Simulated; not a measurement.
Computed results, one entry a study.

**Simulated STM of Pt(110)-(3x1)-Sn surface alloy**

The cell holds 15 atoms: 14 Pt and 1 Sn. Its edges and angles: a = 3.920 Å, b = 8.316 Å, c = 22.892 Å, α = 90.0°, β = 90.0°, γ = 90.0°. Vacuum lies along c.

* method: plane-wave DFT, r2SCAN, built-in PAW; Tersoff-Hamann images (and 1 further level or step)
* program: unnamed code
* settings of one run: cutoff 500 eV, 16×8×1 k-mesh, Fermi-Dirac occupations, smearing width 0.05 eV, surface Pt(110)-(3x1)-Sn surface alloy, biases (-0.2, -0.7, -1.5, 0.2, 0.7, 1.5) V, heights (2.5, 4) Å, PAW set soft 2
* cost: 4 runs, 26 min in all on 8 threads of Intel Xeon 6975P-C (Granite Rapids), shared host (the runs of this entry)
* notes: The program’s warnings: xc potential rough in thin density. The in-plane cell was held at the value typed in, not relaxed. Spin-orbit coupling is left out, which matters for the bands of elements this heavy.
* work function: 4.88 eV
* filled states, sample bias -0.2 V, setpoint the mean density at 2.5 Å: corrugation 0.71 Å, highest over Sn
* filled states, sample bias -0.2 V, setpoint the mean density at 4 Å: corrugation 0.30 Å, highest over Pt
* filled states, sample bias -0.7 V, setpoint the mean density at 2.5 Å: corrugation 1.00 Å, highest over Sn
* filled states, sample bias -0.7 V, setpoint the mean density at 4 Å: corrugation 0.64 Å, highest over Sn
* filled states, sample bias -1.5 V, setpoint the mean density at 2.5 Å: corrugation 0.96 Å, highest over Sn
* filled states, sample bias -1.5 V, setpoint the mean density at 4 Å: corrugation 0.61 Å, highest over Sn
* empty states, sample bias +0.2 V, setpoint the mean density at 2.5 Å: corrugation 0.78 Å, highest over Pt
* empty states, sample bias +0.2 V, setpoint the mean density at 4 Å: corrugation 0.39 Å, highest over Pt
* empty states, sample bias +0.7 V, setpoint the mean density at 2.5 Å: corrugation 0.75 Å, highest over Sn
* empty states, sample bias +0.7 V, setpoint the mean density at 4 Å: corrugation 0.48 Å, highest 1.4 Å off the nearest upper atom (Pt)
* empty states, sample bias +1.5 V, setpoint the mean density at 2.5 Å: corrugation 0.98 Å, highest over Sn
* empty states, sample bias +1.5 V, setpoint the mean density at 4 Å: corrugation 0.58 Å, highest over Sn

The bright spots lie over Sn or, by bias and height, over Pt in the filled states and over Pt or, by bias and height, over Sn or, by bias and height, over a site between the upper atoms in the empty states, with corrugations from 0.30 to 1.00 Å. Between 3 and 5 Å the density falls as exp(−2κz) with κ from 1.11 to 1.28 Å⁻¹, so the current drops by a factor of 9.2 to 13 per ångström.

[Hosts, paths, dates, database ids (printed as entryN), source tags and the programs' standing remarks are cut or masked in the printed files.]
